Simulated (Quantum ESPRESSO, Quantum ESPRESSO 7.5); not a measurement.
**2H-WSSe, 1 layer, stepped through biaxial strain**

Wanted: a table for 2H-WSSe, 1 layer against biaxial strain, and what can be fitted to it.

Calculated with Quantum ESPRESSO 7.5; plane-wave DFT, PBE, GBRV ultrasoft pseudopotentials.

**1. The structure**

The cell holds 3 atoms: 1 Se, 1 W and 1 S. Its edges and angles: a = 3.250 Å, b = 3.250 Å, c = 18.605 Å, α = 90.0°, β = 90.0°, γ = 120.0°. It derives from WSSe. Vacuum lies along c.

Set-up: Cell and atoms are first relaxed; each strained cell is then held and the atoms relax in it. A periodic run with 15 Å of vacuum in the starting cell and a dipole correction gives the vacuum levels, and bands follow along a path.

Members -2, -1, 0, 1 and 2 took the same steps and show in the table alone.

This sheet is a model structure: its symmetry is held, and its stability is not tested here.

**2. Relaxing cell and ions of the reference**

What the set-up leaves free in this member is relaxed.

Input file ref.relax.in:

```
&control
  prefix = 'ref.relax'
  outdir = './out'
  pseudo_dir = './pseudo'
  nstep = 80
  forc_conv_thr = 0.0004
  calculation = 'vc-relax'
  etot_conv_thr = 1e-06
/
&system
  ibrav = 0
  nat = 3
  ntyp = 3
  ecutwfc = 50
  ecutrho = 250
  occupations = 'smearing'
  smearing = 'fd'
  degauss = 0.004
/
&electrons
  conv_thr = 1e-09
  mixing_beta = 0.4
  electron_maxstep = 120
  mixing_mode = 'plain'
/
&ions
/
&cell
  cell_dofree = '2Dxy'
  press_conv_thr = 0.3
/
ATOMIC_SPECIES
  Se  78.9710  se_pbe_v1.uspp.F.UPF
  W   183.8400  w_pbe_v1.2.uspp.F.UPF
  S   32.0600  s_pbe_v1.4.uspp.F.UPF
CELL_PARAMETERS angstrom
  3.25000000000000 0.00000000000000 0.00000000000000
  -1.62500000000000 2.81458256229943 0.00000000000000
  0.00000000000000 0.00000000000000 18.60481280840027
ATOMIC_POSITIONS crystal
  Se  0.333333333300 0.666666666700 0.403121497498
  W   0.000000000000 0.000000000000 0.505821801651
  S   0.333333333300 0.666666666700 0.596878502502
K_POINTS automatic
  12 12 1 0 0 0
```

Started as:

```sh
OMP_NUM_THREADS=1 mpirun -n 4 pw.x -nk 4 -in ref.relax.in > ref.relax.out
```

The log of the run:

```text
Program PWSCF v.7.5 starts
[citation notice left out]

     Parallel version (MPI & OpenMP), running on       4 processor cores
     Number of MPI processes:                 4
     Threads/MPI process:                     1

     MPI processes distributed on     1 nodes
[...]
Current dimensions of program PWSCF are:
     Max number of different atomic species (ntypx) = 10
     Max number of k-points (npk) =  40000
     Max angular momentum in pseudopotentials (lmaxx) =  4
     Message from routine setup:
     using ibrav=0 with symmetry is DISCOURAGED, use correct ibrav instead

     K-points division:     npool     =       4
     Subspace diagonalization in iterative solution of the eigenvalue problem:
     a serial algorithm will be used

     G-vector sticks info
     --------------------
     sticks:   dense  smooth     PW     G-vecs:    dense   smooth      PW
     Sum         649     511    163                76845    54789    9045

     Using Slab Decomposition

     bravais-lattice index     =            0
     lattice parameter (alat)  =       6.1416  a.u.
     unit-cell volume          =    1148.4690 (a.u.)^3
     number of atoms/cell      =            3
     number of atomic types    =            3
     number of electrons       =        26.00
     number of Kohn-Sham states=           17
     kinetic-energy cutoff     =      50.0000  Ry
     charge density cutoff     =     250.0000  Ry
     scf convergence threshold =      1.0E-09
     mixing beta               =       0.4000
     number of iterations used =            8  plain     mixing
     energy convergence thresh.=      1.0E-06
     force convergence thresh. =      4.0E-04
     press convergence thresh. =      3.0E-01
     Exchange-correlation=  SLA  PW   PBX  PBC
                           (   1   4   3   4   0   0   0)
     nstep                     =           80

     celldm(1)=   6.141610  celldm(2)=   0.000000  celldm(3)=   0.000000
     celldm(4)=   0.000000  celldm(5)=   0.000000  celldm(6)=   0.000000

     crystal axes: (cart. coord. in units of alat)
               a(1) = (   1.000000   0.000000   0.000000 )
               a(2) = (  -0.500000   0.866025   0.000000 )
               a(3) = (   0.000000   0.000000   5.724558 )

     reciprocal axes: (cart. coord. in units 2 pi/alat)
               b(1) = (  1.000000  0.577350 -0.000000 )
               b(2) = (  0.000000  1.154701  0.000000 )
               b(3) = (  0.000000 -0.000000  0.174686 )

     PseudoPot. # 1 for Se read from file:
     ./pseudo/se_pbe_v1.uspp.F.UPF
     Pseudo is Ultrasoft + core correction, Zval =  6.0
     Generated by new atomic code, or converted to UPF format
     Using radial grid of  877 points,  6 beta functions with:
                l(1) =   0
                l(2) =   0
                l(3) =   1
                l(4) =   1
                l(5) =   2
                l(6) =   2
     Q(r) pseudized with  8 coefficients,  rinner =    1.300   1.300   1.300
                                                       1.300   1.300

     PseudoPot. # 2 for W  read from file:
     ./pseudo/w_pbe_v1.2.uspp.F.UPF
     Pseudo is Ultrasoft + core correction, Zval = 14.0
     Generated by new atomic code, or converted to UPF format
     Using radial grid of  923 points,  8 beta functions with:
                l(1) =   0
                l(2) =   0
                l(3) =   0
                l(4) =   1
                l(5) =   1
                l(6) =   2
                l(7) =   2
                l(8) =   3
     Q(r) pseudized with  6 coefficients,  rinner =    1.350   1.350   1.350
                                                       1.350   1.350   1.350
                                                       1.350

     PseudoPot. # 3 for S  read from file:
     ./pseudo/s_pbe_v1.4.uspp.F.UPF
     Pseudo is Ultrasoft + core correction, Zval =  6.0
     Generated by new atomic code, or converted to UPF format
     Using radial grid of  907 points,  6 beta functions with:
                l(1) =   0
                l(2) =   0
                l(3) =   1
                l(4) =   1
                l(5) =   2
                l(6) =   2
     Q(r) pseudized with  8 coefficients,  rinner =    1.300   1.300   1.300
                                                       1.300   1.300

     atomic species   valence    mass     pseudopotential
     Se                6.00    78.97100     Se( 1.00)
     W                14.00   183.84000     W ( 1.00)
     S                 6.00    32.06000     S ( 1.00)

      6 Sym. Ops. (no inversion) found

   Cartesian axes

     site n.     atom                  positions (alat units)
         1        Se     tau(   1) = (  -0.0000000   0.5773503   2.3076923  )
         2        W      tau(   2) = (   0.0000000   0.0000000   2.8956061  )
         3        S      tau(   3) = (  -0.0000000   0.5773503   3.4168655  )

     number of k points=    19  Fermi-Dirac smearing, width (Ry)=  0.0040
                       cart. coord. in units 2pi/alat
        k(    1) = (   0.0000000   0.0000000   0.0000000), wk =   0.0138889
        k(    2) = (   0.0000000   0.0962250   0.0000000), wk =   0.0833333
        k(    3) = (   0.0000000   0.1924501   0.0000000), wk =   0.0833333
        k(    4) = (   0.0000000   0.2886751   0.0000000), wk =   0.0833333
        k(    5) = (   0.0000000   0.3849002   0.0000000), wk =   0.0833333
        k(    6) = (   0.0000000   0.4811252   0.0000000), wk =   0.0833333
        k(    7) = (   0.0000000  -0.5773503   0.0000000), wk =   0.0416667
        k(    8) = (   0.0833333   0.1443376   0.0000000), wk =   0.0833333
        k(    9) = (   0.0833333   0.2405626   0.0000000), wk =   0.1666667
        k(   10) = (   0.0833333   0.3367877   0.0000000), wk =   0.1666667
[...]
k(   19) = (   0.3333333   0.5773503   0.0000000), wk =   0.0277778

     Dense  grid:    76845 G-vectors     FFT dimensions: (  32,  32, 180)

     Smooth grid:    54789 G-vectors     FFT dimensions: (  27,  27, 160)

     Estimated max dynamical RAM per process >     203.73 MB

     Estimated total dynamical RAM >     758.65 MB

     Check: negative core charge=   -0.000001

     Initial potential from superposition of free atoms

     starting charge      25.8996, renormalised to      26.0000

     negative rho (up, down):  6.115E-02 0.000E+00
     Starting wfcs are   21 randomized atomic wfcs

     total cpu time spent up to now is        2.1 secs

     per-process dynamical memory:    81.7 Mb

     Self-consistent Calculation

     iteration #  1     ecut=    50.00 Ry     beta= 0.40
[...]
atom    3 type  3   force =     0.00000000    0.00000000   -0.06726885

     Total force =     0.100825     Total SCF correction =     0.000133

     Computing stress (Cartesian axis) and pressure

     negative rho (up, down):  6.577E-02 0.000E+00
          total   stress  (Ry/bohr**3)                   (kbar)     P=      -31.15
  -0.00010849   0.00000000   0.00000000          -15.96        0.00        0.00
  -0.00000000  -0.00010849   0.00000000           -0.00      -15.96        0.00
   0.00000000   0.00000000  -0.00041828            0.00        0.00      -61.53

     Energy error            =      1.8E-02 Ry
     Gradient error          =      7.5E-02 Ry/Bohr
     Cell gradient error     =      1.6E+01 kbar

     number of scf cycles    =   2
     number of bfgs steps    =   1

     enthalpy           old  =    -226.9578595407 Ry
     enthalpy           new  =    -226.9757552934 Ry

     CASE: enthalpy          _new < enthalpy          _old

     new trust radius        =       0.1103979461 bohr
     new conv_thr            =       0.0000000010 Ry

     new unit-cell volume =   1129.06238 a.u.^3 (   167.30978 Ang^3 )
     density =      2.92658 g/cm^3

CELL_PARAMETERS (angstrom)
   3.222424117  -0.000000000   0.000000000
  -1.611212058   2.790701147   0.000000000
   0.000000000   0.000000000  18.604812808

ATOMIC_POSITIONS (crystal)
Se               0.3333333333        0.6666666667        0.4091161420
W                0.0000000000        0.0000000000        0.5053068171
S                0.3333333333        0.6666666667        0.5913988425

[...]
NEW-OLD atomic charge density approx. for the potential
     New effective cutoffs (rho, wfc):  253.98   50.85

     Check: negative core charge=   -0.000001

     negative rho (up, down):  6.604E-02 0.000E+00

     total cpu time spent up to now is       46.2 secs

     per-process dynamical memory:    87.8 Mb

     Self-consistent Calculation

     iteration #  1     ecut=    50.00 Ry     beta= 0.40
     Davidson diagonalization with overlap
     ethr =  1.00E-06,  avg # of iterations =  9.6

     negative rho (up, down):  6.604E-02 0.000E+00

     total cpu time spent up to now is       49.4 secs

     total energy              =    -226.98708034 Ry
     estimated scf accuracy    <       0.00248546 Ry

[...]
iteration # 10     ecut=    50.00 Ry     beta= 0.40
[...]
negative rho (up, down):  6.601E-02 0.000E+00

[...]
End of self-consistent calculation

[...]
the Fermi energy is     0.9886 ev

!    total energy              =    -226.98800300 Ry
     estimated scf accuracy    <          2.2E-10 Ry
     smearing contrib. (-TS)   =      -0.00000000 Ry
     internal energy E=F+TS    =    -226.98800300 Ry

     The total energy is F=E-TS. E is the sum of the following terms:
     one-electron contribution =    -938.15825977 Ry
     hartree contribution      =     469.63704645 Ry
     xc contribution           =     -79.36466781 Ry
     ewald contribution        =     320.89787814 Ry

     convergence has been achieved in  10 iterations

     negative rho (up, down):  6.601E-02 0.000E+00

     Forces acting on atoms (cartesian axes, Ry/au):

     atom    1 type  1   force =     0.00000000    0.00000000    0.03975953
     atom    2 type  2   force =     0.00000000    0.00000000   -0.00339318
     atom    3 type  3   force =     0.00000000    0.00000000   -0.03636634

     Total force =     0.053989     Total SCF correction =     0.000075

     Computing stress (Cartesian axis) and pressure

     negative rho (up, down):  6.601E-02 0.000E+00
          total   stress  (Ry/bohr**3)                   (kbar)     P=      -12.98
  -0.00002206   0.00000000   0.00000000           -3.24        0.00        0.00
   0.00000000  -0.00002206   0.00000000            0.00       -3.24        0.00
   0.00000000   0.00000000  -0.00022050            0.00        0.00      -32.44

     Energy error            =      1.2E-02 Ry
     Gradient error          =      4.0E-02 Ry/Bohr
     Cell gradient error     =      3.2E+00 kbar

     number of scf cycles    =   3
     number of bfgs steps    =   2

     enthalpy           old  =    -226.9757552934 Ry
     enthalpy           new  =    -226.9880030011 Ry

     CASE: enthalpy          _new < enthalpy          _old

     new trust radius        =       0.1217850906 bohr
     new conv_thr            =       0.0000000010 Ry

     new unit-cell volume =   1123.17487 a.u.^3 (   166.43734 Ang^3 )
     density =      2.94192 g/cm^3

CELL_PARAMETERS (angstrom)
   3.214011453  -0.000000000   0.000000000
  -1.607005727   2.783415567   0.000000000
   0.000000000   0.000000000  18.604812808

ATOMIC_POSITIONS (crystal)
Se               0.3333333333        0.6666666667        0.4125800787
W                0.0000000000        0.0000000000        0.5049968866
S                0.3333333333        0.6666666667        0.5882448364

[...]
NEW-OLD atomic charge density approx. for the potential
     New effective cutoffs (rho, wfc):  255.24   51.11

     Check: negative core charge=   -0.000001

     negative rho (up, down):  6.657E-02 0.000E+00

     total cpu time spent up to now is       67.4 secs

     per-process dynamical memory:    87.8 Mb

[...]
!    total energy              =    -226.99190173 Ry
[...]
Total force =     0.007652     Total SCF correction =     0.000073
[...]
number of bfgs steps    =   3
[...]
new trust radius        =       0.0148875630 bohr
[...]
!    total energy              =    -226.99223174 Ry
[...]
Total force =     0.002755     Total SCF correction =     0.000027
[...]
number of bfgs steps    =   4
[...]
new trust radius        =       0.0212499737 bohr
[...]
!    total energy              =    -226.99253136 Ry
[...]
Total force =     0.006489     Total SCF correction =     0.000025
[...]
number of bfgs steps    =   5
[...]
new trust radius        =       0.0233749711 bohr
[...]
!    total energy              =    -226.99276337 Ry
[...]
Total force =     0.005695     Total SCF correction =     0.000053
[...]
number of bfgs steps    =   6
[...]
new trust radius        =       0.0197068416 bohr
[...]
!    total energy              =    -226.99285694 Ry
[...]
Total force =     0.001666     Total SCF correction =     0.000035
[...]
number of bfgs steps    =   7
[...]
new trust radius        =       0.0026566874 bohr
[...]
!    total energy              =    -226.99286006 Ry
[...]
Total force =     0.000356     Total SCF correction =     0.000019
[...]
number of bfgs steps    =   8
[...]
new trust radius        =       0.0005479406 bohr
[...]
!    total energy              =    -226.99286027 Ry
[...]
Total force =     0.000004     Total SCF correction =     0.000007
[...]
Self-consistent Calculation

     iteration #  1     ecut=    50.00 Ry     beta= 0.40
     Davidson diagonalization with overlap
     ethr =  1.00E-06,  avg # of iterations = 14.4

     negative rho (up, down):  6.288E-02 0.000E+00

     total cpu time spent up to now is      194.4 secs

     total energy              =    -226.97184817 Ry
     estimated scf accuracy    <       0.11111229 Ry

[...]
iteration #  9     ecut=    50.00 Ry     beta= 0.40
[...]
[key lines of the parts left out:]
total energy              =    -226.99286253 Ry
the Fermi energy is     0.9107 ev
convergence has been achieved in   7 iterations
```

Wall time 3.7 min (4 MPI ranks of Arm Neoverse V1, shared host); peak memory 0.92 GiB; 15 min of CPU time.

Step by step:

```tsv
step	energy less that of the first step (eV)	largest force (eV/Å)	volume (Å³)
1	0.0000	2.5804	170.19
2	-0.2435	1.9214	168.66
3	-0.4101	1.0223	167.31
4	-0.4632	0.1605	166.44
5	-0.4677	0.0510	167.07
6	-0.4717	0.1332	168.13
7	-0.4749	0.1185	169.30
8	-0.4762	0.0350	170.29
9	-0.4762	0.0075	170.31
10	-0.4762	0.0001	170.28
11	-0.4763	0.0001	170.28
```

```tsv
cell as run	before	after	change
a (Å)	3.250	3.251	+0.0 %
b (Å)	3.250	3.251	+0.0 %
```

The atoms that moved most (Å, along periodic axes as changes of fractional coordinates times the final cell, across vacuum about the mean position):

```tsv
atom	dx	dy	dz	length
Se1	0.000	0.000	0.182	0.182
S3	0.000	0.000	-0.169	0.169
W2	0.000	0.000	-0.013	0.013
```

Final coordinates:

```
CELL_PARAMETERS angstrom
3.25093 0.00000 0.00000
-1.62546 2.81539 0.00000
0.00000 0.00000 18.60481
ATOMIC_POSITIONS crystal
Se 0.33333 0.66667 0.41292
W 0.00000 0.00000 0.50510
S 0.33333 0.66667 0.58780
```

 The last row is no step: it is a fresh SCF in the final cell with a new plane-wave basis, -0 meV from the row before.

This step gave:

| Property | Result |
| --- | --- |
| free energy | -3088.3952 eV |
| Fermi energy | 0.9107 eV |

(Part 1 of 7 ends here.)

[Logs are printed without paths, hosts, clocks, repeated set-up lines and the standing remarks that a program may print on its own settings, such as how far it seeks lower states.]

[Hosts, paths, dates, database ids (printed as entryN), source tags and the programs' standing remarks are cut or masked in the printed files.]

[Maps of the electrostatic potential energy from the unnamed code leave out the sawtooth potential of an applied field or a dipole correction, so their vacuum need not be flat; planar profiles and work functions include it.]
